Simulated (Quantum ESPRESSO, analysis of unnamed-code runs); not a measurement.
# Calculated records

**Vibrations at V_B-H1 in BN (F-43m) from displaced atoms (Quantum ESPRESSO)**

The cell holds 64 atoms: 31 B, 32 N and 1 H. Its edges and angles: a = 7.247 Å, b = 7.247 Å, c = 7.247 Å, α = 90.0°, β = 90.0°, γ = 90.0°. It derives from BN. Nearest the centre at fractional (0.500, 0.500, 0.500): H64 at 0.61 Å, N8 at 1.66 Å, N46 at 1.69 Å, N53 at 1.70 Å, N31 at 1.71 Å, B58 at 2.51 Å, B59 at 2.51 Å, B57 at 2.52 Å. The cell carries charge −2.

- method: Quantum ESPRESSO plane-wave DFT, PBE, PseudoDojo 0.4.1 SR PBE standard potentials; relaxation of all atoms of a defect supercell at fixed charge in a uniform background (and 2 further levels or steps)
- program: Quantum ESPRESSO 7.5 and analysis of the unnamed code runs 0.2.0
- settings of one run: cutoff 1142.88 eV, 136 bands, potential files B: B.upf, N: N.upf, H: H.upf, valence B: 3.0, N: 5.0, H: 1.0 e, potential kinds B: nc, N: nc, H: nc
- cost: 31 runs, 8.6 min in all on 4 MPI ranks of Arm Neoverse V2, shared host (the runs of this entry)
- notes: The cell carries charge −2 in a uniform background. Limits: harmonic modes at zero temperature, one cell at the zone centre, and PBE’s own bond lengths, which move frequencies by a few per cent; hydrogen in a bridge or a short hydrogen bond is strongly anharmonic, and modes on the outer displaced atoms depend on the cut.
- atoms displaced: 5
- highest modes: 2872, 1209, 1207, 940 (2 modes) cm⁻¹
- highest mode lies on: H64, share 0.93

The highest mode lies at 2872 cm⁻¹, with a share of 0.93 on H64. In the relaxed cell the nearest neighbours of H64 are N8 at 1.05 Å, N53 at 1.98 Å and N46 at 1.98 Å.

[Hosts, paths, dates, database ids (printed as entryN), source tags and the programs' standing remarks are cut or masked in the printed files.]
